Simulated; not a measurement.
**MgS(100) slab (72 atoms): cheaper and dearer calculations compared**

The cell holds 72 atoms: 36 Mg and 36 S. Cell: a = 11.031 Å, b = 11.031 Å, c = 21.800 Å, α = 90.0°, β = 90.0°, γ = 90.0°. It derives from MgS (rock-salt). rock-salt MgS (a = 5.2 A), (100) slab of 4 repeat layers, 3 x 3 surface cells, 14 A of vacuum; not relaxed, displaced by a Gaussian of 0.02 A. Vacuum lies along c.

- method: Kohn-Sham DFT, PBE, PAW (set soft_2), plane waves (and 3 further levels or steps)
- program: unnamed code
- settings of one run: cutoff 420 eV, 1×1×1 k-mesh, fixed occupations, threads 4, repeats 1×1×1
- cost: 10 runs, 9.2 min in all on 4 threads of Arm Neoverse V2, shared host (the runs of this entry)
- notes: One k-point samples the zone, so gaps and level spacings can miss the band edges. The program’s warnings: xc potential rough in thin density. At 72 atoms the run with support functions low takes roughly 3.2 times the time of plane waves (whose run also made extra analyses, so the like-for-like ratio is larger), in 14 SCF cycles against 7. The geometry was built by rule, was displaced at random and isn’t relaxed at this level: its force components are 0.28 eV/Å r.m.s. Beside vacuum, support functions can miss their usual error bounds without a warning. Only the Γ point is sampled in the main run, in a cell whose shortest periodic width is 11 Å.
- free energy per atom: -1414.2295 eV/atom
- r.m.s. force component: 0.2823 eV/Å
- spacing of highest filled and lowest empty level: 2.862 eV
- potential in mid-vacuum, over the Fermi level: 4.798 eV
- wall time of the 10 DFT runs: 9.2 min

Tightening the reference moves its forces by 0.014 % with a cutoff of 500 eV, 6.7 % with the k-mesh 2×2×1 and 0.075 % with cutting off the images along the normal, so it isn't converged in k-sampling. Of the other numerical variants, cutoff 300 eV (0.25 %) and support functions low (0.28 %) stay within 1 % of the reference. Among the changes of functional, dispersion, potentials or spin set against this reference, functional r2SCAN (500 eV) moves the forces most, by 26 meV/Å r.m.s. (9.1 %).

[Hosts, paths, dates, database ids (printed as entryN), source tags and the programs' standing remarks are cut or masked in the printed files.]
